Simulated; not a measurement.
# GaSiMo in the AlB2 type: lattice stability ahead of a resistivity run

The plan: relax GaSiMo in the AlB2 type, check its phonons, and, if the lattice is stable, compute its Eliashberg function and ρ(T).

Calculated with an electronic-structure code; DFT PBEsol, scalar-relativistic, plane waves, PAW; PAW set soft_1.

Most raw output is cut from this account.

The structure was built from a prototype and need not be the compound's stable phase.

**1. The starting structure**

It takes space group P-6m2 (No. 187, hexagonal). Conventional cell: a = 3.931 Å, b = 3.931 Å, c = 4.127 Å, α = 90.00°, β = 90.00°, γ = 120.00°. Nearest to Mo lie 6 Si at 3.07 Å and 6 Ga at 3.07 Å. Nearest to Ga lie 3 Si at 2.27 Å and 6 Mo at 3.07 Å. Si has 3 Ga at 2.27 Å and 6 Mo at 3.07 Å nearest. Farther neighbours are not listed.

**2. Rough relaxation**

The start is far from rest, so a relaxation with loose thresholds does the first part.

Contents of input.yaml:

```yaml
crystal:
  lattice:
    - [3.93079, 0.0, 0.0]
    - [-1.96539, 3.40416, 0.0]
    - [0.0, 0.0, 4.12733]
  atoms:
    - { symbol: Mo, position: [0.0, 0.0, 0.0] }
    - { symbol: Ga, position: [0.33333333, 0.66666667, 0.5] }
    - { symbol: Si, position: [0.66666667, 0.33333333, 0.5] }
kpoints:
  mp_grid: { grid: [6, 6, 6] }
hamiltonian:
  xc: pbesol
  pseudopotentials: { kind: paw, paw: { folder: soft_1 }, xc_functional: pbe }
scf:
  occupations: { method: gaussian, width: 0.1 }
output:
  forces: true
  stress: true
  eigenvalues: true
relax:
  adjacent_minimum: "off"
  f_tol: 0.05
  max_steps: 80
  cell: { stress_tol: 0.5 }
```

Started as:

```bash
$ dft run input.yaml --threads 4 --pin off --max-ram 12288MiB --backend cpu --events-out ev --progress --plain --runs-dir out
```

Run time: 21 s. Hardware: 4 threads of Intel Xeon Platinum 8488C (Sapphire Rapids), shared host; peak memory 0.47 GiB; 75 s of CPU time.

Relaxation path:

```tsv
step	energy less that of the first step (eV)	largest force component (eV/Å)	pressure (GPa)	volume (Å³)
1	0.0000	0.0000	-13.37	55.23
2	-0.4642	0.0000	-10.25	51.86
3	-0.8756	0.0000	-7.00	49.04
4	-1.2569	0.0000	-3.97	46.71
5	-1.6462	0.0000	-2.13	44.99
6	-2.0051	0.0000	-0.90	43.57
7	-2.3293	0.0000	2.40	42.09
8	-2.7448	0.0000	4.78	41.27
9	-2.7736	0.0000	9.23	41.14
10	-2.8386	0.0000	2.72	42.33
11	-2.8554	0.0000	-0.19	42.75
12	-2.8422	0.0000	-1.42	42.73
13	-2.8628	0.0000	0.07	42.47
14*	-2.8628	0.0000	0.12	42.47
```

Relaxation steps marked * repeat the geometry before them on a plane-wave basis chosen anew for their cell, so energy and pressure can jump there. Relaxation step 12 was tried and not accepted.

The run keeps the 12 symmetry operations that it works with, so distortions that break them were not tested.

```tsv
cell as run	before	after	change
a (Å)	3.931	4.306	+9.6 %
b (Å)	3.931	4.306	+9.6 %
c (Å)	4.127	2.645	-35.9 %
volume (Å³/atom)	18.41	14.16	-23.1 %
```

The relaxed structure:

```xyz
3
Lattice="4.3063 0.0000 0.0000 -2.1532 3.7294 0.0000 0.0000 0.0000 2.6446" Properties=species:S:1:pos:R:3 pbc="T T T"
Mo    0.0000    0.0000    0.0000
Ga    0.0000    2.4863    1.3223
Si    2.1532    1.2431    1.3223
```

Numbers from this step:

| Property | Result |
| --- | --- |
| pressure | 0.1181 GPa |
| volume per atom | 14.16 Å³/atom |
| metallic on mesh | yes |
| gap on the k-mesh | 0 eV |

The largest force is now zero by symmetry and the largest stress component 0.20 GPa.

**3. Relaxing cell and atoms**

The structure is brought to rest under this functional.

input.yaml, the sections that differ from step 2:

```yaml
crystal:
  lattice:
    - [4.3063389329, -3.1626e-06, 0.0]
    - [-2.1531667276, 3.7294004945, 0.0]
    - [0.0, 0.0, 2.6446314141]
  atoms:
    - { symbol: Mo, position: [0.0, 0.0, 0.0] }
    - { symbol: Ga, position: [0.3333333333, 0.6666666667, 0.5] }
    - { symbol: Si, position: [0.6666666667, 0.3333333333, 0.5] }
kpoints:
  mp_grid: { grid: [9, 9, 12] }
relax:
  adjacent_minimum: "off"
  f_tol: 0.005
  max_steps: 80
  cell: { stress_tol: 0.05 }
# hamiltonian, scf, output: as in step 2
```

Run time: 12 s. Hardware: 4 threads; peak memory 0.51 GiB.

The steps of the relaxation:

```tsv
step	energy less that of the first step (eV)	largest force component (eV/Å)	pressure (GPa)	volume (Å³)
1	0.0000	0.0000	0.29	42.47
2	-0.0096	0.0000	0.71	42.48
3	-0.0099	0.0000	-0.27	42.72
4	-0.0099	0.0000	0.00	42.65
5	-0.0100	0.0000	0.00	42.65
```

The log counts 1 steps on a newly chosen plane-wave basis, not all of them marked here; energy and pressure can jump at such steps.

```tsv
conventional cell, symmetrised	before	after	change
a (Å)	4.306	4.340	+0.8 %
b (Å)	4.306	4.340	+0.8 %
c (Å)	2.645	2.614	-1.2 %
volume (Å³/atom)	14.16	14.22	+0.4 %
```

Final coordinates:

```xyz
3
Lattice="4.3404 0.0000 0.0000 -2.1702 3.7589 0.0000 0.0000 0.0000 2.6142" Properties=species:S:1:pos:R:3 pbc="T T T"
Mo    0.0000    0.0000    0.0000
Ga    0.0000    2.5059    1.3071
Si    2.1702    1.2530    1.3071
```

Numbers from this step:

| Quantity | Value |
| --- | --- |
| pressure | -0.002229 GPa |
| volume per atom | 14.22 Å³/atom |

The largest force is now zero by symmetry and the largest stress component 0.0032 GPa.

**4. Relaxing tightly for phonons**

No force is left; the cell is relaxed once more with another smearing and tight thresholds.

input.yaml, the sections that differ from step 3:

```yaml
crystal:
  lattice:
    - [4.3404293023, -3.1876e-06, 0.0]
    - [-2.1702118906, 3.7589236329, 0.0]
    - [0.0, 0.0, 2.6141697407]
  atoms:
    - { symbol: Mo, position: [0.0, 0.0, 0.0] }
    - { symbol: Ga, position: [0.3333333333, 0.6666666667, 0.5] }
    - { symbol: Si, position: [0.6666666667, 0.3333333333, 0.5] }
scf:
  occupations: { method: methfessel_paxton, width: 0.2 }
relax:
  adjacent_minimum: "off"
  f_tol: 0.001
  max_steps: 60
  cell: { stress_tol: 0.01 }
# kpoints, hamiltonian, output: as in step 3
```

Wall time 10 s (4 threads); peak memory 0.51 GiB; 38 s of CPU time.

Little changed from the start: no atom moved by 0.005 Å and no cell edge by 0.1 %.

This step gave:

```
pressure        : 1.55e-4 GPa
volume per atom : 14.21 Å³/atom
```

The largest force is now zero by symmetry and the largest stress component 2.0e-4 GPa, small enough for phonons.

**5. Phonons by linear response: q 2×2×2, k 4×4×6**

Before any scattering is computed, the phonons show whether the structure is a minimum.

Contents of input.yaml:

```yaml
crystal:
  lattice:
    - [4.3388802443, -3.1865e-06, 0.0]
    - [-2.1694373626, 3.7575821087, 0.0]
    - [0.0, 0.0, 2.6147047576]
  atoms:
    - { symbol: Mo, position: [0.0, 0.0, 0.0] }
    - { symbol: Ga, position: [0.3333333333, 0.6666666667, 0.5] }
    - { symbol: Si, position: [0.6666666667, 0.3333333333, 0.5] }
kpoints:
  mp_grid: { grid: [4, 4, 6] }
hamiltonian:
  xc: pbesol
  pseudopotentials: { kind: paw, paw: { folder: soft_1 }, xc_functional: pbe }
scf:
  occupations: { method: methfessel_paxton, width: 0.2 }
output:
  eigenvalues: true
phonons:
  method: dfpt
  qmesh: [2, 2, 2]
  temperatures: { t_max: 1000, t_step: 50 }
  qpath:
    path:
      - [[0.0, 0.0, 0.0], [0.5, 0.0, 0.0], [0.33333333, 0.33333333, 0.0], [0.0, 0.0, 0.0], [0.0, 0.0, 0.5], [0.5, 0.0, 0.5], [0.33333333, 0.33333333, 0.5], [0.0, 0.0, 0.5]]
      - [[0.5, 0.0, 0.5], [0.5, 0.0, 0.0]]
      - [[0.33333333, 0.33333333, 0.5], [0.33333333, 0.33333333, 0.0]]
    npoints: 10
```

Run time: 19 s. Hardware: 4 threads; peak memory 0.55 GiB; 69 s of CPU time.

Numbers from this step:

```yaml
share_of_imaginary_modes_in_the_plain_interpolation_between_solved_wavevectors: 0.2069
highest_frequency_solved_or_plainly_interpolated: 338.8 cm⁻¹
```

Solved on the 2×2×2 mesh alone; all other wavevectors are interpolated. The phonon branches at the labelled points (cm⁻¹):

```tsv
point	branch 1	branch 2	branch 3	branch 4	branch 5	branch 6	branch 7	branch 8	branch 9
Γ	0	0	0	32	92	119	119	284	284
halfway	-66	32	38	48	79	136	154	291	300
M	-96	-27	52	77	78	136	178	304	316
halfway	-97	-18	54	72	90	120	194	293	325
K	-99	3	66	70	96	104	208	286	331
halfway	-74	11	33	73	76	129	168	290	306
Γ	0	0	0	32	92	119	119	284	284
halfway	-129	-129	-18	104	104	158	186	288	288
A	-196	-196	-52	111	111	207	262	292	292
halfway	-185	-141	103	108	184	205	239	298	308
L	-174	-55	105	164	205	216	222	308	322
halfway	-156	-76	109	176	204	212	225	297	332
H	-118	-113	112	189	206	206	226	290	339
halfway	-177	-131	106	123	196	204	233	296	314
A	-196	-196	-52	111	111	207	262	292	292
jump to L	-174	-55	105	164	205	216	222	308	322
halfway	-97	-47	112	129	146	166	187	303	319
M	-96	-27	52	77	78	136	178	304	316
jump to H	-118	-113	112	189	206	206	226	290	339
halfway	-76	-52	105	150	151	156	198	288	332
K	-99	3	66	70	96	104	208	286	331
```

Lowest modes at the softest wavevector of the mesh. Modes at q = (0.000, 0.000, 0.500), with each element's share of the kinetic energy (negative means imaginary):

```tsv
mode	frequency (cm⁻¹)	Mo %	Ga %	Si %
1	-196.5	100	0	0
2	-196.5	100	0	0
3	-51.6	100	0	0
4	111.3	0	72	28
5	111.3	0	72	28
6	207.0	0	89	11
```

Displacements in mode 2 (-196.5 cm⁻¹), the largest set to 1, in the home cell:
```
Mo1 -0.26  1.00  0.00
Ga2  0.00  0.00  0.00
Si3  0.00  0.00  0.00
```

Displacements in mode 6 (207.0 cm⁻¹), the largest set to 1, in the home cell:
```
Mo1  0.00  0.00  0.00
Ga2  0.00  0.00 -1.00
Si3  0.00  0.00  0.56
```

Among the solved wavevectors the lowest mode, translations apart, is -196 cm⁻¹, imaginary.

**6. Phonons by linear response: q 3×3×3, k 6×6×9**

An imaginary mode on so few k-points may come from the sampling, so the phonons are repeated with another q and k mesh.

input.yaml, as its differences from that of step 5:

```diff
@@ -10,3 +10,3 @@
 kpoints:
-  mp_grid: { grid: [4, 4, 6] }
+  mp_grid: { grid: [6, 6, 9] }
 hamiltonian:
@@ -20,3 +20,3 @@
   method: dfpt
-  qmesh: [2, 2, 2]
+  qmesh: [3, 3, 3]
   temperatures: { t_max: 1000, t_step: 50 }
```

It took 1.9 min on 4 threads; peak memory 1.1 GiB; 7.1 min of CPU time.

Numbers from this step:

```yaml
share_of_imaginary_modes_in_the_plain_interpolation_between_solved_wavevectors: 0.0559
highest_frequency_solved_or_plainly_interpolated: 337.2 cm⁻¹
```

Solved on the 3×3×3 mesh alone; all other wavevectors are interpolated. Phonon branches along the path, in cm⁻¹:

```tsv
point	branch 1	branch 2	branch 3	branch 4	branch 5	branch 6	branch 7	branch 8	branch 9
Γ	-106	0	0	0	73	126	126	308	308
halfway	-92	-33	44	68	75	129	160	307	317
M	-90	-62	70	73	95	130	177	316	326
halfway	-90	-66	64	65	93	115	199	308	333
K	-88	-73	39	56	94	121	211	303	337
halfway	-91	-36	51	65	84	116	176	305	322
Γ	-106	0	0	0	73	126	126	308	308
halfway	-39	-39	130	130	143	181	199	304	304
A	-55	-55	131	131	195	262	291	302	302
halfway	40	87	115	144	201	255	264	301	306
L	91	101	140	169	216	248	255	296	309
halfway	106	108	142	176	218	255	259	286	315
H	109	124	143	184	222	262	263	278	318
halfway	62	100	113	149	205	255	260	297	310
A	-55	-55	131	131	195	262	291	302	302
jump to L	91	101	140	169	216	248	255	296	309
halfway	78	113	115	149	157	172	197	306	319
M	-90	-62	70	73	95	130	177	316	326
jump to H	109	124	143	184	222	262	263	278	318
halfway	81	105	123	166	175	179	203	292	326
K	-88	-73	39	56	94	121	211	303	337
```

The modes has structure finer than the step of the table below, so its rows give means over 20 cm⁻¹, whole bins alone (the curve runs from -116 to 357 cm⁻¹). Peaks (cm⁻¹: height): Ga 68.4: 0.0170, 110.1: 0.0238, 193.5: 0.0192, 306.7: 0.0162; Mo -41.8: 0.00906, 77.3: 0.0206, 95.2: 0.0259, 116.0: 0.0250, 196.5: 0.00751, 223.3: 0.00804, 253.0: 0.0134; Si 128.0: 0.0111, 303.7: 0.0637.

Phonopy on the run's constants, 15x15x21 mesh, Gaussian sigma 3.4 cm⁻¹. The modes by wavenumber; means over each step; values in 1/cm⁻¹/cell:

```tsv
wavenumber (cm⁻¹)	Ga	Mo	Si
-100	1.5e-5	0.00106	7.7e-4
-80	6.7e-5	0.00368	0.00166
-60	2.0e-4	0.00109	0.00201
-40	5.6e-4	0.00596	0.00267
-20	5.8e-4	0.00321	7.0e-4
0	2.7e-4	8.9e-4	2.1e-4
20	0.00117	0.00317	9.7e-4
40	0.00243	0.00712	0.00215
60	0.00957	0.0135	0.00302
80	0.0113	0.0190	0.00417
100	0.0142	0.0230	0.00610
120	0.0191	0.0237	0.00905
140	0.0138	0.0117	0.00590
160	0.0141	0.00400	0.00490
180	0.0181	0.00347	0.00437
200	0.0167	0.00545	0.00512
220	0.00498	0.00483	0.00466
240	9.2e-4	0.00673	0.00723
260	7.9e-4	0.00651	0.00611
280	4.8e-4	9.3e-5	0.00482
300	0.00882	7.7e-4	0.0417
320	0.0106	9.1e-4	0.0288
340	0.00130	5.6e-5	0.00302
```

No LO-TO term; unit eigenvectors of the mass-weighted matrix. Modes at Γ, with each element's share of the kinetic energy (negative means imaginary):

```tsv
mode	frequency (cm⁻¹)	symmetry	Mo %	Ga %	Si %
1	-106.3	A2''	31	2	68
2	0.0	unnamed	50	36	14
3	0.0	unnamed	50	36	14
4	0.0	unnamed	50	36	14
5	73.1	A2''	20	62	18
6	126.0	E'	50	31	19
7	126.0	E'	50	31	19
8	308.2	E'	0	33	66
9	308.2	E'	0	33	66
```

Displacements in mode 1 (-106.3 cm⁻¹), the largest set to 1:
```
Mo1  0.00  0.00 -0.36
Ga2  0.00  0.00  0.10
Si3  0.00  0.00  1.00
```

Displacements in mode 6 (126.0 cm⁻¹), the largest set to 1:
```
Mo1  0.06  0.88  0.00
Ga2 -0.06 -0.80  0.00
Si3 -0.07 -1.00  0.00
```

Among the solved wavevectors the lowest mode, translations apart, is -106 cm⁻¹, imaginary.

**7. Summary of results**

| Quantity | Value |
| --- | --- |
| phonon run of the rows without a label of their own | PBEsol, q 3×3×3, k 6×6×9 |
| softest mode on the q mesh | -106 cm⁻¹ at q = (0, 0, 0) |
| highest frequency, solved or plainly interpolated | 337 cm⁻¹ |

In words: The lattice is dynamically unstable at this level: a mode at q = (0, 0, 0) is imaginary, 106i cm⁻¹, so no harmonic coupling constant or resistivity is defined for this structure. These meshes are coarse, and single modes of a metal can move by tens of cm⁻¹ with the k mesh. The coarser mesh found an imaginary mode at another wavevector, which this mesh lacks. The phonon runs are not spin-polarised. The PAW files were made for PBE; under other functionals the run regenerates their frozen core. The structure was built by hand as an ordered model, and its stability against other phases was not tested.

[Logs are printed without paths, hosts, clocks, repeated set-up lines and the standing remarks that a program may print on its own settings, such as how far it seeks lower states.]

[Hosts, paths, dates, database ids (printed as entryN), source tags and the programs' standing remarks are cut or masked in the printed files.]
